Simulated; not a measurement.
# The stack of 1T-SnS2 under 1T-PtSe2, shifted by a third of the diagonal under a gate, part 3 of 4

How does the stack of 1T-SnS2 under 1T-PtSe2, shifted by a third of the diagonal take up charge from its gate?

Plane-wave DFT, PBE-D3(BJ), built-in PAW.

So far. Step 8 (Gated layer, added electrons 10×10¹³ per cm²): Against the uncharged case this takes +9.45 V.

## (9) Gated layer, added electrons -10×10¹³ per cm²

Input file input.yaml:

```yaml
crystal:
  lattice:
    - [3.6927909325, 0.0, 0.0]
    - [-1.8463954663, 3.1980507584, 0.0]
    - [0.0, 0.0, 45.5283967191]
  atoms:
    - { symbol: S, position: [0.6666666667, 0.3333333333, 0.4074380241] }
    - { symbol: Sn, position: [0.0, 0.0, 0.4397567854] }
    - { symbol: S, position: [0.3333333333, 0.6666666667, 0.4722626076] }
    - { symbol: Se, position: [0.0, 0.0, 0.5341790822] }
    - { symbol: Pt, position: [0.3333333333, 0.6666666667, 0.5632630351] }
    - { symbol: Se, position: [0.6666666667, 0.3333333333, 0.5925619759] }
  periodic: [true, true, false]
  symmetry: { detect: true }
total_charge: 0.118097
kpoints:
  mp_grid: { grid: [48, 48, 1] }
  band_path:
    path: [[0, 0, 0], [0.5, 0, 0], [0.33333333, 0.33333333, 0], [0, 0, 0]]
    npoints: 16
hamiltonian:
  xc: pbe
  dispersion: d3bj
scf:
  occupations: { method: fermi_dirac, width: 0.02585 }
  convergence: { dr2_threshold: 1.0e-10 }
output:
  forces: true
  eigenvalues: true
  dos: { projected: true, e_range: [-3, 3], de: 0.01 }
  write_potential: true
  write_density: true
  volumetric_format: npy
  elf: true
external_charges:
  - { charge: 0, barrier: 10, axis: 3, height: 31.478, sigma: 0.25 }
  - { charge: -0.118097, axis: 3, height: 32.978, sigma: 0.5 }
```

Command:

```bash
dft run input.yaml --threads 4 --pin off --max-ram 12288MiB --backend cpu --events-out ev --progress --plain --runs-dir out
```

Numbers of over 12 decimals in the logs are rounded to 6 here.

Output:

```text
[...]
Crystal: 6 atoms, lattice volume = 537.678 Å³
Basis set: ecut = 420 eV, 10545 PW (Γ), exchange–correlation on 50×50×640 points (8 copies of the dense FFT grid, shifted against one another)
Bands: 46, of which v1, the nominal top of the filled ones, is band 38 counted from 1 (37 counted from 0)
Symmetry: 6 space group operations
[...]
k-points: 217 of 2304 (time reversal used)
[...]
k-point 0: bands = [... 34 lower, -11.3199, -10.4994, -10.1346, -10.1346, -8.7221, -7.5187, -7.1540, -7.1540, ... 4 higher]
  k-point 1: bands = [... 34 lower, -11.3340, -10.4855, -10.1364, -10.1337, -8.7035, -7.4897, -7.1912, -7.1620, ... 4 higher]
  k-point 2: bands = [... 34 lower, -11.3771, -10.4477, -10.1396, -10.1314, -8.6525, -7.4070, -7.2951, -7.1854, ... 4 higher]
  k-point 216: bands = [... 34 lower, -11.9390, -11.7277, -11.1679, -11.0562, -8.7664, -8.3576, -8.1219, -5.2235, ... 4 higher]
[key lines of the parts left out:]
SCF converged after 17 iterations
Free energy (F): -31292.543271 eV
Fermi energy:    -10.069271 eV
```

Wall time 5 min (4 threads of Arm Neoverse V2, shared host); peak memory 3.4 GiB; 20 min of CPU time.

The density of states has structure finer than the step of the table below, so its rows give means over 0.2 eV, whole bins alone (the curve runs from -3 to 1.99 eV). Peaks (eV: height): -2.34: 20.2, -1.84: 8.62, -1.63: 12.9, -1.59: 19.5, -1.36: 8.75, -0.07: 10.5, 1.30: 8.58.

Table of density of states by energy, zero at the Fermi level; means over each step:

energy (eV), density of states (states/eV a cell) and a bar:
```
     -2.8        1.9 ######
     -2.6        2.4 ########
     -2.4        8.1 ###########################
     -2.2        6.8 ######################
     -2.0        5.6 ##################
     -1.8        5.7 ###################
     -1.6        9.1 ##############################
     -1.4        7.2 ########################
     -1.2        3.1 ##########
     -1.0        2.5 ########
     -0.8        2.7 #########
     -0.6        2.4 ########
     -0.4        2.7 #########
     -0.2        3.7 ############
      0.0        2.8 #########
      0.2        0.0 
      0.4        0.5 ##
      0.6        0.8 ###
      0.8        0.9 ###
      1.0        1.1 ####
      1.2        1.9 ######
      1.4        3.1 ##########
      1.6        5.2 #################
      1.8        3.2 ##########
```

Against the uncharged case this takes -9.24 V.

## (10) The series together

This step: plane-wave DFT, PBE-D3(BJ), built-in PAW; charging by gates.

The potential behind each gate is read from every run and counted from the uncharged case.

Voltage on the gate against the layer's Fermi level, from the uncharged case. Table of gate voltage by added electrons:

| added electrons (10¹³ per cm²) | gate voltage (V) |
| --- | --- |
| -10.00 | -9.24 |
| -3.00 | -2.88 |
| -1.00 | -1.07 |
| 0.00 | 0 |
| 1.00 | 1.18 |
| 3.00 | 3.17 |
| 10.00 | 9.45 |

Charge step over voltage step between neighbouring densities. Table of total capacitance by added electrons:

| added electrons (10¹³ per cm²) | total capacitance (µF/cm²) |
| --- | --- |
| -6.50 | 1.77 |
| -2.00 | 1.77 |
| -0.50 | 1.49 |
| 0.50 | 1.36 |
| 2.00 | 1.61 |
| 6.50 | 1.79 |

Work function of the face away from the gate. Work function of the far face against added electrons:

| added electrons (1e13 /cm²) | work function of the far face (eV) |
| --- | --- |
| -10.00 | 5.59 |
| -3.00 | 5.62 |
| -1.00 | 5.61 |
| 0.00 | 5.44 |
| 1.00 | 5.25 |
| 3.00 | 5.22 |
| 10.00 | 5.18 |

By hand: 10¹³ electrons per cm² are 0.001 e/Å², which by Gauss's law end a field of 0.181 V/Å. At 10×10¹³ holes per cm² the field towards a gate is 1.810 V/Å, which over the 6 Å from the outer atoms would drop 10.86 V; the run needs 9.24 V.

## (11) Relaxing the charged layer, added electrons -10×10¹³ per cm²

This step: plane-wave DFT, PBE-D3(BJ), built-in PAW.

The charged layer is pulled towards the gate and its bonds change, so the atoms are relaxed with one height held.

input.yaml, the sections that differ from step 9:

```yaml
kpoints:
  mp_grid: { grid: [18, 18, 1] }
scf:
  occupations: { method: fermi_dirac, width: 0.05 }
  convergence: { dr2_threshold: 1.0e-09 }
relax:
  f_tol: 0.003
  max_steps: 50
  constraints: [{ site: 3, fix: z }]
output:
  write_potential: true
  write_density: true
  volumetric_format: npy
# crystal, total_charge, hamiltonian, external_charges: as in step 9
```

Output:

```text
[...]
Crystal: 6 atoms, lattice volume = 537.678 Å³
Basis set: ecut = 420 eV, 10545 PW (Γ), exchange–correlation on 50×50×640 points (8 copies of the dense FFT grid, shifted against one another)
Bands: 46, of which v1, the nominal top of the filled ones, is band 38 counted from 1 (37 counted from 0)
Symmetry: 6 space group operations
[...]
k-points: 37 of 324 (time reversal used)
[...]
SCF iter   1: F=—  HF=-31293.832262 eV  |F-HF|=—  |Δ(HF+E_count)|=         —  Δρ=3.21e-2  dr2=6.62e0  ethr=3.10e-3  ⟨swp⟩=17.2  Hψ=12880  notcnv=0  defer=18
[...]
SCF iter  13: F=-31292.550388 eV  HF=-31292.550388 eV  |F-HF|=7.77e-9  |Δ(HF+E_count)|=   1.45e-8  Δρ=1.71e-7  dr2=2.48e-10  ethr=1.32e-12  ⟨swp⟩=14.0  Hψ=14397  notcnv=0
SCF 1 converged in 13 iterations: F = -31292.550388 eV  dr2 = 2.48e-10
[...]
relax step   1: F+E_penalty+E_count = -31292.55038797 eV  Δ(F+E_penalty+E_count) = +0.000e0 eV  max|allowed force component| = 1.426e-1 eV/Å  Δτ_max = 0.0000 Å  (13 SCF iters, accepted)
[...]
SCF iter  13: F=-31292.551231 eV  HF=-31292.551231 eV  |F-HF|=1.08e-9  |Δ(HF+E_count)|=   1.13e-9  Δρ=6.41e-8  dr2=4.52e-11  ethr=1.32e-12  ⟨swp⟩=13.2  Hψ=13917  notcnv=0
SCF 2 converged in 13 iterations: F = -31292.551231 eV  dr2 = 4.52e-11
relax step   2: F+E_penalty+E_count = -31292.55123067 eV  Δ(F+E_penalty+E_count) = -8.427e-4 eV  max|allowed force component| = 8.538e-2 eV/Å  Δτ_max = 0.0886 Å  (13 SCF iters, accepted)
SCF iter   1: F=—  HF=-31292.552928 eV  |F-HF|=—  |Δ(HF+E_count)|=         —  Δρ=1.22e-3  dr2=5.04e-3  ethr=7.35e-5  ⟨swp⟩=6.6  Hψ=5111  notcnv=0  defer=96
[...]
SCF iter  11: F=-31292.552216 eV  HF=-31292.552216 eV  |F-HF|=1.33e-9  |Δ(HF+E_count)|=  4.37e-11  Δρ=2.36e-7  dr2=4.89e-10  ethr=1.32e-12  ⟨swp⟩=11.4  Hψ=15961  notcnv=0
SCF 3 converged in 11 iterations: F = -31292.552216 eV  dr2 = 4.89e-10
relax step   3: F+E_penalty+E_count = -31292.55221577 eV  Δ(F+E_penalty+E_count) = -9.851e-4 eV  max|allowed force component| = 1.615e-2 eV/Å  Δτ_max = 0.0407 Å  (11 SCF iters, accepted)
[...]
relax step   4: F+E_penalty+E_count = -31292.55222794 eV  Δ(F+E_penalty+E_count) = -1.217e-5 eV  max|allowed force component| = 8.771e-3 eV/Å  Δτ_max = 0.0035 Å  (10 SCF iters, accepted)
SCF iter   1: F=—  HF=-31292.552183 eV  |F-HF|=—  |Δ(HF+E_count)|=         —  Δρ=6.40e-5  dr2=4.27e-6  ethr=1.85e-8  ⟨swp⟩=4.2  Hψ=4392  notcnv=0  defer=94
[...]
SCF iter   6: F=-31292.552231 eV  HF=-31292.552231 eV  |F-HF|=1.93e-9  |Δ(HF+E_count)|=   5.20e-9  Δρ=2.12e-7  dr2=4.23e-10  ethr=1.32e-12  ⟨swp⟩=14.8  Hψ=15206  notcnv=0
SCF 5 converged in 6 iterations: F = -31292.552231 eV  dr2 = 4.23e-10
relax step   5: F+E_penalty+E_count = -31292.55223097 eV  Δ(F+E_penalty+E_count) = -3.023e-6 eV  max|allowed force component| = 1.359e-3 eV/Å  Δτ_max = 0.0010 Å  (6 SCF iters, accepted)
[...]
the band table was solved once a step of the walk had ended and its energy, with any forces and stress, was formed, with the checks that follow a solve (12847 applications of the Hamiltonian). They found nothing against the state; the energy, forces and stress were not computed again (output.eigenvalues in the input reference)
[...]
SCF converged after 6 iterations
Free energy (F): -31292.552231 eV
[...]
Internal energy: -31292.536695 eV  (E = F + TS)
E sigma→0 (E₀):  -31292.544463 eV
Entropy (-TS):   -0.015536 eV (-2.589 meV/atom)
Fermi energy:    -10.011306 eV
[...]
--- Forces (eV/Å), atoms and charges each counted from 1 ---
  atom   1  S     -0.00000000     0.00000000     0.00037384
  atom   2  Sn    -0.00000000     0.00000000    -0.00022979
  atom   3  S      0.00000000    -0.00000000     0.00020651
  atom   4  Se     0.00000000    -0.00000000     0.10520552
  atom   5  Pt     0.00000000    -0.00000000     0.00135894
  atom   6  Se    -0.00000000     0.00000000    -0.00015162
  external charge   1     0.00000000     0.00000000     0.00007784
  external charge   2     0.00000000     0.00000000    -0.10684912
  max |Σ_I F_I| component, the external charges' with the atoms': 7.87e-6 eV/Å
--- Band table (eV; the first three rows and the last of 37) ---
  k-point 0: bands = [... 34 lower, -11.3326, -10.4833, -10.1195, -10.1195, -8.6865, -7.4982, -7.1758, -7.1758, ... 4 higher]
  k-point 1: bands = [... 34 lower, -11.3855, -10.3983, -10.1265, -10.1144, -8.5745, -7.4126, -7.3056, -7.2295, ... 4 higher]
  k-point 2: bands = [... 34 lower, -11.3398, -10.2801, -10.1180, -10.0918, -8.4256, -7.8918, -7.3590, -6.9022, ... 4 higher]
  k-point 36: bands = [... 34 lower, -11.9279, -11.6907, -11.1449, -11.0510, -8.7718, -8.3539, -8.1188, -5.2159, ... 4 higher]
--- Relaxed structure (5 steps of the walk, 5 accepted, 0 SCFs on fresh bases) ---
  F+E_penalty+E_count = -31292.55223097 eV   max|allowed force component| = 1.359e-3 eV/Å
  cell:  # Å, volume = 537.6782 Å³
    - [3.692791, 2.8867562291223463e-11, 0.0]
    - [-1.846395, 3.198051, 0.0]
    - [0.0, 0.0, 45.5283967191]
  atoms:
    - { symbol: S, position: [0.666667, 0.333333, 0.408518] }
    - { symbol: Sn, position: [0, 0, 0.440842] }
    - { symbol: S, position: [0.333333, 0.666667, 0.473391] }
    - { symbol: Se, position: [0, 0, 0.534179] }
    - { symbol: Pt, position: [0.333333, 0.666667, 0.563288] }
    - { symbol: Se, position: [0.666667, 0.333333, 0.592934] }
```

The job ended after 2.1 min (4 threads; peak memory 1.3 GiB; 8 min of CPU time).

The steps of the relaxation:

| step | energy less that of the first step (eV) | largest force component (eV/Å) |
| --- | --- | --- |
| 1 | 0.0000 | 0.1426 |
| 2 | -0.0008 | 0.0854 |
| 3 | -0.0018 | 0.0162 |
| 4 | -0.0018 | 0.0088 |
| 5 | -0.0018 | 0.0014 |

The run keeps the 6 symmetry operations that it works with, so distortions that break them were not tested.

The atoms that moved most (Å):

| atom | dx | dy | dz | length |
| --- | --- | --- | --- | --- |
| S3 | 0.000 | 0.000 | 0.051 | 0.051 |
| Sn2 | 0.000 | 0.000 | 0.049 | 0.049 |
| S1 | 0.000 | 0.000 | 0.049 | 0.049 |
| Se6 | 0.000 | 0.000 | 0.017 | 0.017 |

The relaxed structure:

```xyz
6
Lattice="3.6928 0.0000 0.0000 -1.8464 3.1981 0.0000 0.0000 0.0000 45.5284" Properties=species:S:1:pos:R:3
S     1.8464    1.0660   18.5992
Sn    0.0000    0.0000   20.0708
S     0.0000    2.1320   21.5527
Se    0.0000    0.0000   24.3203
Pt    0.0000    2.1320   25.6456
Se    1.8464    1.0660   26.9953
```

This step gave:

| Quantity | Value |
| --- | --- |
| energy at zero smearing | -31292.5445 eV |
| potential beyond the upper barrier and gate, less the barrier, from the Fermi level | 14.47 eV |

The relaxation took 5 steps and lowered the energy by 0.0018 eV; the largest force on the free atoms ends at 0.0014 eV/Å.

## (12) Relaxing the charged layer, added electrons 10×10¹³ per cm²

input.yaml, as its differences from that of step 11:

```diff
@@ -14,3 +14,3 @@
   symmetry: { detect: true }
-total_charge: 0.118097
+total_charge: -0.118097
 kpoints:
@@ -29,3 +29,3 @@
   - { charge: 0, barrier: 10, axis: 3, height: 31.478, sigma: 0.25 }
-  - { charge: -0.118097, axis: 3, height: 32.978, sigma: 0.5 }
+  - { charge: 0.118097, axis: 3, height: 32.978, sigma: 0.5 }
 output:
```

Output:

```text
[...]
Crystal: 6 atoms, lattice volume = 537.678 Å³
Basis set: ecut = 420 eV, 10545 PW (Γ), exchange–correlation on 50×50×640 points (8 copies of the dense FFT grid, shifted against one another)
Bands: 46, of which v1, the nominal top of the filled ones, is band 38 counted from 1 (37 counted from 0)
Symmetry: 6 space group operations
[...]
k-points: 37 of 324 (time reversal used)
[...]
SCF iter   1: F=—  HF=-31295.217678 eV  |F-HF|=—  |Δ(HF+E_count)|=         —  Δρ=3.23e-2  dr2=9.03e0  ethr=3.10e-3  ⟨swp⟩=18.7  Hψ=12264  notcnv=0  defer=4
[...]
SCF iter  15: F=-31293.764016 eV  HF=-31293.764016 eV  |F-HF|=4.87e-10  |Δ(HF+E_count)|=  4.07e-10  Δρ=1.02e-7  dr2=4.37e-10  ethr=1.31e-12  ⟨swp⟩=8.8  Hψ=11962  notcnv=0
SCF 1 converged in 15 iterations: F = -31293.764016 eV  dr2 = 4.37e-10
[...]
relax step   1: F+E_penalty+E_count = -31293.76401610 eV  Δ(F+E_penalty+E_count) = +0.000e0 eV  max|allowed force component| = 1.404e-1 eV/Å  Δτ_max = 0.0000 Å  (15 SCF iters, accepted)
[...]
SCF iter   9: F=-31293.764869 eV  HF=-31293.764869 eV  |F-HF|=1.28e-9  |Δ(HF+E_count)|=   2.91e-9  Δρ=1.37e-7  dr2=1.88e-10  ethr=1.31e-12  ⟨swp⟩=12.7  Hψ=13673  notcnv=0
SCF 2 converged in 9 iterations: F = -31293.764869 eV  dr2 = 1.88e-10
relax step   2: F+E_penalty+E_count = -31293.76486920 eV  Δ(F+E_penalty+E_count) = -8.531e-4 eV  max|allowed force component| = 1.227e-1 eV/Å  Δτ_max = 0.0931 Å  (9 SCF iters, accepted)
SCF iter   1: F=—  HF=-31293.768147 eV  |F-HF|=—  |Δ(HF+E_count)|=         —  Δρ=1.22e-3  dr2=5.62e-3  ethr=6.55e-5  ⟨swp⟩=5.0  Hψ=4296  notcnv=0  defer=40
[...]
SCF iter   8: F=-31293.767320 eV  HF=-31293.767320 eV  |F-HF|=4.17e-9  |Δ(HF+E_count)|=   2.26e-9  Δρ=2.08e-7  dr2=3.74e-10  ethr=1.31e-12  ⟨swp⟩=11.1  Hψ=14998  notcnv=0
SCF 3 converged in 8 iterations: F = -31293.767320 eV  dr2 = 3.74e-10
relax step   3: F+E_penalty+E_count = -31293.76731988 eV  Δ(F+E_penalty+E_count) = -2.451e-3 eV  max|allowed force component| = 3.274e-3 eV/Å  Δτ_max = 0.0398 Å  (8 SCF iters, accepted)
SCF iter   1: F=—  HF=-31293.767297 eV  |F-HF|=—  |Δ(HF+E_count)|=         —  Δρ=2.85e-5  dr2=2.68e-6  ethr=5.49e-8  ⟨swp⟩=3.3  Hψ=3468  notcnv=0  defer=37
[...]
SCF iter   5: F=-31293.767321 eV  HF=-31293.767321 eV  |F-HF|=3.30e-9  |Δ(HF+E_count)|=   2.34e-9  Δρ=2.79e-7  dr2=9.16e-10  ethr=1.31e-12  ⟨swp⟩=11.6  Hψ=15770  notcnv=0
SCF 4 converged in 5 iterations: F = -31293.767321 eV  dr2 = 9.16e-10
relax step   4: F+E_penalty+E_count = -31293.76732088 eV  Δ(F+E_penalty+E_count) = -9.980e-7 eV  max|allowed force component| = 7.758e-4 eV/Å  Δτ_max = 0.0011 Å  (5 SCF iters, accepted)
[...]
SCF converged after 5 iterations
Free energy (F): -31293.767321 eV
[...]
Internal energy: -31293.755429 eV  (E = F + TS)
E sigma→0 (E₀):  -31293.761375 eV
Entropy (-TS):   -0.011892 eV (-1.982 meV/atom)
Fermi energy:    -0.571883 eV
[...]
--- Forces (eV/Å), atoms and charges each counted from 1 ---
  atom   1  S     -0.00000000     0.00000000     0.00016326
  atom   2  Sn    -0.00000000     0.00000000    -0.00037417
  atom   3  S      0.00000000    -0.00000000     0.00013829
  atom   4  Se     0.00000000    -0.00000000     0.09879369
  atom   5  Pt     0.00000000    -0.00000000     0.00077582
  atom   6  Se    -0.00000000     0.00000000    -0.00039298
  external charge   1     0.00000000     0.00000000     0.00773376
  external charge   2     0.00000000     0.00000000    -0.10683613
  max |Σ_I F_I| component, the external charges' with the atoms': 1.54e-6 eV/Å
--- Band table (eV; the first three rows and the last of 37) ---
  k-point 0: bands = [... 34 lower, -2.3781, -2.1568, -1.8912, -1.8912, 0.2385, 0.8284, 1.0158, 1.0158, ... 4 higher]
  k-point 1: bands = [... 34 lower, -2.3386, -2.1864, -1.8846, -1.8308, 0.3685, 0.7322, 0.9256, 0.9624, ... 4 higher]
  k-point 2: bands = [... 34 lower, -2.2989, -2.2923, -1.8840, -1.7048, 0.1886, 0.6354, 0.8333, 1.0513, ... 4 higher]
  k-point 36: bands = [... 34 lower, -3.0118, -2.8719, -2.8156, -2.8061, -0.3507, -0.1836, 0.5766, 3.5902, ... 4 higher]
--- Relaxed structure (4 steps of the walk, 4 accepted, 0 SCFs on fresh bases) ---
  F+E_penalty+E_count = -31293.76732088 eV   max|allowed force component| = 7.758e-4 eV/Å
  cell:  # Å, volume = 537.6782 Å³
    - [3.692791, 2.8867562291223463e-11, 0.0]
    - [-1.846395, 3.198051, 0.0]
    - [0.0, 0.0, 45.5283967191]
  atoms:
    - { symbol: S, position: [0.666667, 0.333333, 0.408426] }
    - { symbol: Sn, position: [0, 0, 0.440643] }
    - { symbol: S, position: [0.333333, 0.666667, 0.473458] }
    - { symbol: Se, position: [0, 0, 0.534179] }
    - { symbol: Pt, position: [0.333333, 0.666667, 0.563578] }
    - { symbol: Se, position: [0.666667, 0.333333, 0.593112] }
```

Elapsed: 96 s, on 4 threads; peak memory 1.3 GiB; 6.3 min of CPU time.

Step by step:

| step | energy less that of the first step (eV) | largest force component (eV/Å) |
| --- | --- | --- |
| 1 | 0.0000 | 0.1404 |
| 2 | -0.0009 | 0.1227 |
| 3 | -0.0033 | 0.0033 |
| 4 | -0.0033 | 0.0008 |

Forces are held to the 6 operations that the run works with; a distortion that breaks them can't arise in this run.

The atoms that moved most (Å):

| atom | dx | dy | dz | length |
| --- | --- | --- | --- | --- |
| S3 | 0.000 | 0.000 | 0.054 | 0.054 |
| S1 | 0.000 | 0.000 | 0.045 | 0.045 |
| Sn2 | 0.000 | 0.000 | 0.040 | 0.040 |
| Se6 | 0.000 | 0.000 | 0.025 | 0.025 |
| Pt5 | 0.000 | 0.000 | 0.014 | 0.014 |

Final coordinates:

```cif
data_structure
_symmetry_space_group_name_H-M 'P 1'
_symmetry_Int_Tables_number 1
_cell_length_a 3.6928
_cell_length_b 3.6928
_cell_length_c 45.5284
_cell_angle_alpha 90.000
_cell_angle_beta 90.000
_cell_angle_gamma 120.000
_cell_volume 537.68
loop_
_atom_site_label
_atom_site_type_symbol
_atom_site_fract_x
_atom_site_fract_y
_atom_site_fract_z
_atom_site_occupancy
S1 S 0.66667 0.33333 0.40843 1
Sn2 Sn 0.00000 0.00000 0.44064 1
S3 S 0.33333 0.66667 0.47346 1
Se4 Se 0.00000 0.00000 0.53418 1
Pt5 Pt 0.33333 0.66667 0.56358 1
Se6 Se 0.66667 0.33333 0.59311 1
```

This step gave:

- energy at zero smearing: -31293.7614 eV
- potential beyond the upper barrier and gate, less the barrier, from the Fermi level: -4.023 eV

The relaxation took 4 steps and lowered the energy by 0.0033 eV; the largest force on the free atoms ends at 7.8e-4 eV/Å.

[end of part 3 of 4]

[Logs are printed without paths, hosts, clocks, repeated set-up lines and the standing remarks that a program may print on its own settings, such as how far it seeks lower states.]

[Hosts, paths, dates, database ids (printed as entryN), source tags and the programs' standing remarks are cut or masked in the printed files.]

[Maps of the electrostatic potential energy from the program leave out the sawtooth potential of an applied field or a dipole correction, so their vacuum need not be flat; planar profiles and work functions include it.]

[The density of states shown here was stored with 400 of the rows of the run's finer table, so its peaks can read low, often by over a quarter, or be missed, and its means over a window can be off by a tenth or more.]
